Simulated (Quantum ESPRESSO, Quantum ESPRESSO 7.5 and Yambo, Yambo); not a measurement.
# Excitons of GaN (F-43m): kernels and approximations

Aim: follow the lowest exciton of GaN (F-43m) as the mesh is refined.

Main program and level: Quantum ESPRESSO 7.5 and Yambo 5.3.0; PBE and many-body steps on it, plane waves.

Report form: the programs' logs are mostly left out.

**1. The starting structure**

Symmetry: F-43m, No. 216, cubic system. The conventional cell has a = 4.507 Å, b = 4.507 Å, c = 4.507 Å, α = 90.00°, β = 90.00°, γ = 90.00°. Nearest to Ga lie 4 N at 1.95 Å. Nearest to N lie 4 Ga at 1.95 Å. Farther neighbours and most contacts between anions are not listed.

As a file:

```cif
data_structure
_symmetry_space_group_name_H-M 'F-43m'
_symmetry_Int_Tables_number 216
_cell_length_a 4.5070
_cell_length_b 4.5070
_cell_length_c 4.5070
_cell_angle_alpha 90.000
_cell_angle_beta 90.000
_cell_angle_gamma 90.000
_cell_volume 91.55
loop_
_atom_site_label
_atom_site_type_symbol
_atom_site_symmetry_multiplicity
_atom_site_Wyckoff_symbol
_atom_site_fract_x
_atom_site_fract_y
_atom_site_fract_z
_atom_site_occupancy
Ga1 Ga 4 a 0.00000 0.00000 0.00000 1
N1 N 4 c 0.25000 0.25000 0.25000 1
```

The cell and positions are those that the Materials Project relaxed with its own functionals (PBE, PBE+U or r2SCAN), kept fixed. This is not the form that GaN usually takes at ambient conditions.

**2. Empty states on the mesh, 6×6×6 mesh, 108 bands**

This step: Quantum ESPRESSO 7.5; DFT, PBE, plane waves, norm-conserving pseudopotentials.

The sums over transitions need many empty states on a uniform mesh; this step solves for them.

The input, pw.in:

```
&control
  calculation = 'nscf'
  prefix = 'x'
  outdir = 'o'
  pseudo_dir = 'pseudo'
/
&system
  ibrav = 0
  nat = 2
  ntyp = 2
  ecutwfc = 104.0
  nbnd = 108
  force_symmorphic = .true.
/
&electrons
  conv_thr = 1e-9
  electron_maxstep = 80
  diago_full_acc = .true.
  diago_thr_init = 5e-6
/
ATOMIC_SPECIES
  Ga 69.723 Ga.upf
  N 14.007 N.upf
CELL_PARAMETERS angstrom
  0.0000000000 2.2535006075 2.2535006075
  2.2535006075 0.0000000000 2.2535006075
  2.2535006075 2.2535006075 0.0000000000
ATOMIC_POSITIONS crystal
  Ga 0.0000000000 0.0000000000 0.0000000000
  N 0.7500000000 0.7500000000 0.7500000000
K_POINTS automatic
  6 6 6 0 0 0
```

Launch:

```
> OMP_NUM_THREADS=1 mpirun -n 4 pw.x -nk 4 -in pw.in > pw.out
```

Run time: 8.9 s. Hardware: 4 MPI ranks of Arm Neoverse V1, shared host; peak memory 0.29 GiB; 35 s of CPU time.

Numbers from this step:

| Item | Value |
| --- | --- |
| gap | 1.753 eV |
| k of the valence top | 0, 0, 0 |
| k of the conduction bottom | 0, 0, 0 |
| least direct gap | 1.753 eV |
| k points computed | 16 |
| lowest point of the top converged band, above the valence top | 135.5058 eV |

On this mesh the gap is 1.753 eV.

The density comes from a self-consistent run that is not shown.

**3. Conversion and set-up**

This step: Yambo 5.3.0; conversion and set-up on PBE, plane waves, norm-conserving pseudopotentials.

The states are converted to the many-body program's format and the q mesh is built.

Launch:

```
> (cd o/x.save; p2y > p2y.log; mv SAVE ../..); yambo > setup.log
```

**4. Screening and self-energy, 6×6×6 mesh, 108 bands, screening to 210.9 eV**

G0W0 replaces the xc potential by the self-energy, built once from these orbitals. Only a window of levels is corrected, while the sums run over the empty bands that the input names.

This step: G0W0 on PBE, plane waves, norm-conserving pseudopotentials.

The input, gw1.in:

```
HF_and_locXC
gw0
dyson
ppa
em1d
rim_cut
RandQpts= 1000000
RandGvec= 1 RL
EXXRLvcs= 104 Ry
VXCRLvcs= 416 Ry
Chimod= "HARTREE"
% BndsRnXp
 1 | 108 |
%
NGsBlkXp= 15.5 Ry
% LongDrXp
 1 | 1 | 1 |
%
% GbndRnge
 1 | 108 |
%
DysSolver= "n"
ExtendOut
PPAPntXp= 27.21138 eV
% QPkrange
 1 | 16 | 11 | 18 |
%
```

Launch:

```
> OMP_NUM_THREADS=1 mpirun -n 4 yambo -F gw1.in -J gw1 -C gw1 > gw1.log
```

This step gave:

```yaml
g0w0_gap_on_the_mesh: 2.603 eV
starting_gap_on_the_mesh: 1.753 eV
k_of_the_valence_top: 0, 0, 0
k_of_the_conduction_bottom: 0, 0, 0
least_direct_g0w0_gap_on_the_computed_points: 2.603 eV
```

The gap on the mesh goes from 1.75 eV to 2.60 eV, a correction of +0.85 eV.

The gap opens by 0.851 eV; the next steps shift the empty bands rigidly by 0.851 eV.

**5. Excitons**

Light makes an electron and a hole together. The Bethe-Salpeter equation adds their screened attraction and their exchange, in a window of bands around the gap.

This step: Bethe-Salpeter equation on PBE with a scissors shift, plane waves, norm-conserving pseudopotentials.

The input, bse3.in:

```
optics
bss
bse
em1s
dipoles
rim_cut
RandQpts= 1000000
RandGvec= 1 RL
Chimod= "HARTREE"
BSKmod= "SEX"
BSEmod= "resonant"
BSSmod= "d"
BSENGexx= 30 Ry
BSENGBlk= 6 Ry
% BSEQptR
 1 | 1 |
%
% BSEBands
 11 | 18 |
%
% BEnRange
 0 | 8 | eV
%
% BDmRange
 0.1 | 0.1 | eV
%
BEnSteps= 161
% BLongDir
 1 | 0 | 0 |
%
% BndsRnXs
 1 | 57 |
%
NGsBlkXs= 6 Ry
% LongDrXs
 1 | 1 | 1 |
%
% KfnQP_E
 0.851 | 1.0 | 1.0 |
%
WRbsWF
```

Launch:

```
> OMP_NUM_THREADS=1 mpirun -n 4 yambo -F bse3.in -J bse3 -C bse3 > bse3.log
```

Numbers from this step:

| Property | Result |
| --- | --- |
| transitions in the window | 3240 |
| direct gap of the transition levels | 2.604 eV |
| lowest state | 2.278 eV |
| first strong exciton (over a fiftieth of the strongest listed) | 2.278 eV |
| binding of the lowest state below the direct gap | 0.3255 eV |
| Coulomb term of one mesh cell | 0.3687 eV |

The binding is 0.88 times the screened Coulomb term of one mesh cell (0.37 eV), so it is not shown settled.

The lowest state lies at 2.278 eV, 0.325 eV under the direct gap.

Lines within 3 meV are set at the lowest of them, and the highest group, which the list may cut short, is left out. Exciton lines, with heights relative to the strongest:

```
position (eV)  lines merged  strength, relative
        2.278             3                  67
        4.074             3                 100
        4.131             3                 0.0
        4.143             2                 0.0
        4.178             8                 0.0
        5.155             3                  34
```

The ε₂ has structure finer than the step of the table below, so its rows give means over 0.25 eV, whole bins alone (the curve runs from 0 to 8 eV). Peaks (eV: height): BSE 2.300: 10.0, 4.050: 14.8, 5.150: 6.28, 5.650: 19.0, 6.750: 15.9, 7.300: 17.1; no electron-hole interaction 2.600: 8.12, 4.500: 9.85, 5.500: 3.59, 6.100: 11.3, 6.500: 5.07, 7.250: 12.6, 7.700: 14.0.

Field along x; broadening 0.1 eV; transition window only. Limits: finite bands, cutoff and mesh; no spin-orbit coupling; exciton not shown settled in the k mesh. Table of ε₂ by photon energy; means over each step:

```csv
photon energy (eV),BSE,no electron-hole interaction
0.25,0.0643,0.0426
0.50,0.0757,0.0485
0.75,0.0917,0.0564
1.00,0.116,0.0673
1.25,0.157,0.0835
1.50,0.239,0.110
1.75,0.455,0.160
2.00,1.51,0.281
2.25,7.19,0.744
2.50,2.40,4.40
2.75,0.648,3.38
3.00,0.426,0.643
3.25,0.445,0.329
3.50,0.674,0.283
3.75,1.77,0.344
4.00,9.71,0.609
4.25,5.28,2.30
4.50,1.30,7.25
4.75,1.08,1.70
5.00,2.82,0.730
5.25,4.52,0.988
5.50,7.95,2.72
5.75,12.0,1.97
6.00,4.47,7.32
6.25,5.24,5.08
6.50,9.87,4.04
6.75,13.4,2.53
7.00,5.95,4.46
7.25,12.1,9.91
7.50,8.46,6.62
7.75,5.15,12.4
```

**6. Levels from G0W0**

This step: Bethe-Salpeter equation on PBE with G0W0 levels, plane waves, norm-conserving pseudopotentials.

bse4.in, as its differences from bse3.in of step 5:

```diff
@@ -21,3 +21,3 @@
 % BEnRange
- 0 | 8 | eV
+ 0 | 6 | eV
 %
@@ -26,3 +26,3 @@
 %
-BEnSteps= 161
+BEnSteps= 121
 % BLongDir
@@ -37,5 +37,3 @@
 %
-% KfnQP_E
- 0.851 | 1.0 | 1.0 |
-%
+KfnQPdb= "E < ./gw1/ndb.QP"
 WRbsWF
```

Launch:

```
> OMP_NUM_THREADS=1 mpirun -n 4 yambo -F bse4.in -J bse4,bse3_W -C bse4 > bse4.log
```

This step gave:

* transitions in the window: 3240
* direct gap of the transition levels: 2.603 eV
* lowest state: 2.279 eV
* first strong exciton (over a fiftieth of the strongest listed): 2.279 eV
* binding of the lowest state below the direct gap: 0.3247 eV
* Coulomb term of one mesh cell: 0.3687 eV

The binding is 0.88 times the screened Coulomb term of one mesh cell (0.37 eV), so it is not shown settled.

The lowest state lies at 2.279 eV, 0.325 eV under the direct gap.

The ε₂ has structure finer than the step of the table below, so its rows give means over 0.25 eV, whole bins alone (the curve runs from 0 to 6 eV). Peaks (eV: height): BSE 2.300: 9.75, 4.300: 14.6, 5.500: 6.38; no electron-hole interaction 2.600: 8.11, 4.700: 10.00, 5.850: 3.59.

Field along x; broadening 0.1 eV; transition window only. Limits: finite bands, cutoff and mesh; no spin-orbit coupling; exciton not shown settled in the k mesh. ε₂ against photon energy; means over each step:

```
photon energy (eV)     BSE  no electron-hole interaction
              0.25  0.0591                        0.0398
              0.50  0.0696                        0.0454
              0.75  0.0846                        0.0529
              1.00   0.107                        0.0633
              1.25   0.146                        0.0789
              1.50   0.225                         0.105
              1.75   0.433                         0.154
              2.00    1.46                         0.274
              2.25    6.99                         0.737
              2.50    2.33                          4.40
              2.75   0.599                          3.35
              3.00   0.360                         0.621
              3.25   0.332                         0.300
              3.50   0.412                         0.235
              3.75   0.706                         0.249
              4.00    2.21                         0.345
              4.25    10.4                         0.697
              4.50    3.59                          3.30
              4.75    1.05                          6.54
              5.00   0.856                          1.27
              5.25    1.63                         0.608
              5.50    4.85                         0.692
              5.75    4.67                          2.19
```

**7. Triplet (no exchange term)**

This step: Bethe-Salpeter equation on PBE with a scissors shift, plane waves, norm-conserving pseudopotentials.

bse5.in, as its differences from bse4.in of step 6:

```diff
@@ -12,3 +12,3 @@
 BSSmod= "d"
-BSENGexx= 30 Ry
+BSENGexx= 1 RL
 BSENGBlk= 6 Ry
@@ -37,3 +37,5 @@
 %
-KfnQPdb= "E < ./gw1/ndb.QP"
+% KfnQP_E
+ 0.851 | 1.0 | 1.0 |
+%
 WRbsWF
```

Launch:

```
> OMP_NUM_THREADS=1 mpirun -n 4 yambo -F bse5.in -J bse5,bse3_W -C bse5 > bse5.log
```

The lowest triplet lies at 2.258 eV; without spin-orbit coupling triplets are dark, so no spectrum is read.

**8. Beyond Tamm-Dancoff**

bse6.in, as its differences from bse5.in of step 7:

```diff
@@ -10,5 +10,5 @@
 BSKmod= "SEX"
-BSEmod= "resonant"
+BSEmod= "coupling"
 BSSmod= "d"
-BSENGexx= 1 RL
+BSENGexx= 30 Ry
 BSENGBlk= 6 Ry
@@ -18,3 +18,3 @@
 % BSEBands
- 11 | 18 |
+ 11 | 16 |
 %
```

Launch:

```
> OMP_NUM_THREADS=1 mpirun -n 4 yambo -F bse6.in -J bse6,bse3_W -C bse6 > bse6.log
```

Numbers from this step:

| Property | Result |
| --- | --- |
| transitions in the window | 1944 |
| direct gap of the transition levels | 2.604 eV |
| lowest state | 2.277 eV |
| first strong exciton (over a fiftieth of the strongest listed) | 2.277 eV |
| binding of the lowest state below the direct gap | 0.3267 eV |
| Coulomb term of one mesh cell | 0.3687 eV |

The binding is 0.89 times the screened Coulomb term of one mesh cell (0.37 eV), so it is not shown settled.

The lowest state lies at 2.277 eV, 0.327 eV under the direct gap.

Field along x; broadening 0.1 eV; transition window only. Limits: finite bands, cutoff and mesh; no spin-orbit coupling; exciton not shown settled in the k mesh. The ε₂ by photon energy; read off at these points:

```csv
photon energy (eV),BSE,no electron-hole interaction
0.00,0,0
0.15,0.00837,0.00494
0.30,0.0170,0.01000
0.50,0.0297,0.0172
0.65,0.0405,0.0231
0.80,0.0532,0.0298
0.95,0.0688,0.0376
1.15,0.0969,0.0503
1.30,0.127,0.0628
1.45,0.173,0.0791
1.60,0.248,0.102
1.80,0.461,0.151
1.95,0.894,0.216
2.10,2.43,0.343
2.25,9.23,0.639
2.30,9.52,0.832
2.45,2.60,2.45
2.60,0.981,8.11
2.75,0.557,2.64
2.90,0.410,0.903
3.10,0.363,0.411
3.25,0.391,0.304
3.40,0.478,0.266
3.55,0.673,0.267
3.75,1.44,0.321
3.90,3.84,0.425
4.05,14.0,0.661
4.20,5.66,1.32
4.40,1.52,6.60
4.55,0.992,6.80
4.70,0.899,1.90
4.85,1.12,0.930
5.05,3.09,0.663
5.15,5.74,0.697
5.20,5.06,0.758
5.35,3.02,1.37
5.50,5.82,3.58
5.65,17.3,1.83
5.70,14.8,1.65
5.85,5.44,2.38
6.00,3.41,7.46
```

The program warns that the window of bands cuts a degenerate level, which breaks the symmetry of states and spectrum.

**9. Finite momentum (q 2)**

bse7.in, as its differences from bse6.in of step 8:

```diff
@@ -10,3 +10,3 @@
 BSKmod= "SEX"
-BSEmod= "coupling"
+BSEmod= "resonant"
 BSSmod= "d"
@@ -15,6 +15,6 @@
 % BSEQptR
- 1 | 1 |
+ 2 | 2 |
 %
 % BSEBands
- 11 | 16 |
+ 11 | 17 |
 %
```

Launch:

```
> OMP_NUM_THREADS=1 mpirun -n 4 yambo -F bse7.in -J bse7,bse3_W -C bse7 > bse7.log
```

This step gave:

```
transitions in the window                                      : 2592
lowest state                                                   : 2.548 eV
first strong exciton (over a fiftieth of the strongest listed) : 3.887 eV
```

The lowest state lies at 2.548 eV.

The program warns that the window of bands cuts a degenerate level, which breaks the symmetry of states and spectrum.

**10. Finite momentum (q 3)**

bse8.in, as its differences from bse7.in of step 9:

```diff
@@ -15,3 +15,3 @@
 % BSEQptR
- 2 | 2 |
+ 3 | 3 |
 %
```

Launch:

```
> OMP_NUM_THREADS=1 mpirun -n 4 yambo -F bse8.in -J bse8,bse3_W -C bse8 > bse8.log
```

This step gave:

```
transitions in the window                                      : 2592
lowest state                                                   : 3.025 eV
first strong exciton (over a fiftieth of the strongest listed) : 5.023 eV
```

The lowest state lies at 3.025 eV.

The program warns that the window of bands cuts a degenerate level, which breaks the symmetry of states and spectrum.

**11. RPA with local fields (no direct term)**

The input, bse9.in:

```
optics
bss
bse
em1s
dipoles
rim_cut
RandQpts= 1000000
RandGvec= 1 RL
Chimod= "HARTREE"
BSKmod= "HARTREE"
BSEmod= "resonant"
BSSmod= "h"
BSENGexx= 30 Ry
BSENGBlk= 6 Ry
% BSEQptR
 1 | 1 |
%
% BSEBands
 11 | 18 |
%
% BEnRange
 0 | 8 | eV
%
% BDmRange
 0.1 | 0.1 | eV
%
BEnSteps= 161
% BLongDir
 1 | 0 | 0 |
%
% BndsRnXs
 1 | 57 |
%
NGsBlkXs= 6 Ry
% LongDrXs
 1 | 1 | 1 |
%
% KfnQP_E
 0.851 | 1.0 | 1.0 |
%
BSHayTrs= -0.02
```

Launch:

```
> OMP_NUM_THREADS=1 mpirun -n 4 yambo -F bse9.in -J bse9,bse3_W -C bse9 > bse9.log
```

This step gave:

* transitions in the window: 3240
* direct gap of the transition levels: 2.604 eV

**12. One G vector in the direct term**

The input, bse10.in:

```
optics
bss
bse
em1s
dipoles
rim_cut
RandQpts= 1000000
RandGvec= 1 RL
Chimod= "HARTREE"
BSKmod= "SEX"
BSEmod= "resonant"
BSSmod= "d"
BSENGexx= 30 Ry
BSENGBlk= 1 RL
% BSEQptR
 1 | 1 |
%
% BSEBands
 12 | 15 |
%
% BEnRange
 0 | 6 | eV
%
% BDmRange
 0.1 | 0.1 | eV
%
BEnSteps= 121
% BLongDir
 1 | 0 | 0 |
%
% BndsRnXs
 1 | 57 |
%
NGsBlkXs= 6 Ry
% LongDrXs
 1 | 1 | 1 |
%
% KfnQP_E
 0.851 | 1.0 | 1.0 |
%
WRbsWF
```

Launch:

```
> OMP_NUM_THREADS=1 mpirun -n 4 yambo -F bse10.in -J bse10,bse3_W -C bse10 > bse10.log
```

The run ended normally, though the input holds a fault or crude settings.

The fault put into this input: one G vector in the direct term.

**13. Empty states on the mesh, 8×8×8 mesh, 37 bands**

This step: Quantum ESPRESSO 7.5; DFT, PBE, plane waves, norm-conserving pseudopotentials.

pw.in: that of step 2 with these lines changed.

```diff
@@ -11,3 +11,3 @@
   ecutwfc = 104.0
-  nbnd = 108
+  nbnd = 37
   force_symmorphic = .true.
@@ -31,2 +31,2 @@
 K_POINTS automatic
-  6 6 6 0 0 0
+  8 8 8 0 0 0
```

Launch:

```
> OMP_NUM_THREADS=1 mpirun -n 4 pw.x -nk 4 -in pw.in > pw.out
```

The job ended after 4.7 s (4 MPI ranks; peak memory 0.22 GiB).

This step gave:

```yaml
gap: 1.753 eV
k_of_the_valence_top: 0, 0, 0
k_of_the_conduction_bottom: 0, 0, 0
least_direct_gap: 1.753 eV
k_points_computed: 29
lowest_point_of_the_top_converged_band_above_the_valence_top: 49.29 eV
```

On this mesh the gap is 1.753 eV.

**14. Conversion and set-up**

This step: Yambo 5.3.0; conversion and set-up on PBE, plane waves, norm-conserving pseudopotentials.

Launch:

```
> (cd o/x.save; p2y > p2y.log; mv SAVE ../..); yambo > setup.log
```

**15. k mesh (8×8×8)**

This step: Bethe-Salpeter equation on PBE with a scissors shift, plane waves, norm-conserving pseudopotentials.

The input, bse12.in:

```
optics
bss
bse
em1s
dipoles
rim_cut
RandQpts= 1000000
RandGvec= 1 RL
Chimod= "HARTREE"
BSKmod= "SEX"
BSEmod= "resonant"
BSSmod= "h"
BSENGexx= 30 Ry
BSENGBlk= 4 Ry
% BSEQptR
 1 | 1 |
%
% BSEBands
 11 | 18 |
%
% BEnRange
 0 | 7 | eV
%
% BDmRange
 0.1 | 0.1 | eV
%
BEnSteps= 141
% BLongDir
 1 | 0 | 0 |
%
% BndsRnXs
 1 | 37 |
%
NGsBlkXs= 4 Ry
% LongDrXs
 1 | 1 | 1 |
%
% KfnQP_E
 0.851 | 1.0 | 1.0 |
%
BSHayTrs= -0.02
```

Launch:

```
> OMP_NUM_THREADS=1 mpirun -n 4 yambo -F bse12.in -J bse12 -C bse12 > bse12.log
```

This step gave:

| Quantity | Value |
| --- | --- |
| transitions in the window | 7680 |
| direct gap of the transition levels | 2.604 eV |

The program warns that the window of bands cuts a degenerate level, which breaks the symmetry of states and spectrum.

**16. Empty states on the mesh, 10×10×10 mesh, 37 bands**

This step: Quantum ESPRESSO 7.5; DFT, PBE, plane waves, norm-conserving pseudopotentials.

pw.in: that of step 13 with these lines changed.

```diff
@@ -31,2 +31,2 @@
 K_POINTS automatic
-  8 8 8 0 0 0
+  10 10 10 0 0 0
```

Launch:

```
> OMP_NUM_THREADS=1 mpirun -n 4 pw.x -nk 4 -in pw.in > pw.out
```

Elapsed: 6.6 s, on 4 MPI ranks; peak memory 0.22 GiB.

This step gave:

| Property | Result |
| --- | --- |
| gap | 1.753 eV |
| k of the valence top | 0, 0, 0 |
| k of the conduction bottom | 0, 0, 0 |
| least direct gap | 1.753 eV |
| k points computed | 47 |
| lowest point of the top converged band, above the valence top | 48.71 eV |

On this mesh the gap is 1.753 eV.

**17. Conversion and set-up**

This step: Yambo 5.3.0; conversion and set-up on PBE, plane waves, norm-conserving pseudopotentials.

Launch:

```
> (cd o/x.save; p2y > p2y.log; mv SAVE ../..); yambo > setup.log
```

**18. k mesh (10×10×10)**

This step: Bethe-Salpeter equation on PBE with a scissors shift, plane waves, norm-conserving pseudopotentials.

bse14.in, as its differences from bse12.in of step 15:

```diff
@@ -18,6 +18,6 @@
 % BSEBands
- 11 | 18 |
+ 11 | 16 |
 %
 % BEnRange
- 0 | 7 | eV
+ 0 | 6 | eV
 %
@@ -26,3 +26,3 @@
 %
-BEnSteps= 141
+BEnSteps= 121
 % BLongDir
```

Launch:

```
> OMP_NUM_THREADS=1 mpirun -n 4 yambo -F bse14.in -J bse14 -C bse14 > bse14.log
```

This step gave:

* transitions in the window: 9000
* direct gap of the transition levels: 2.604 eV

The window of bands is narrower than in the first exciton run, so this row is not like for like with it.

The program warns that the window of bands cuts a degenerate level, which breaks the symmetry of states and spectrum.

(Continued in part 2 of 2.)

[Paths, hosts, dates, memory and timing lines, banners, echoed tables and standing remarks are left out of the program output.]

[Logs are printed without paths, hosts, clocks, repeated set-up lines and the standing remarks that a program may print on its own settings, such as how far it seeks lower states.]

[Runs of the session that timed out or met a known fault of the program may be left out.]

[Hosts, paths, dates, database ids (printed as entryN), source tags and the programs' standing remarks are cut or masked in the printed files.]
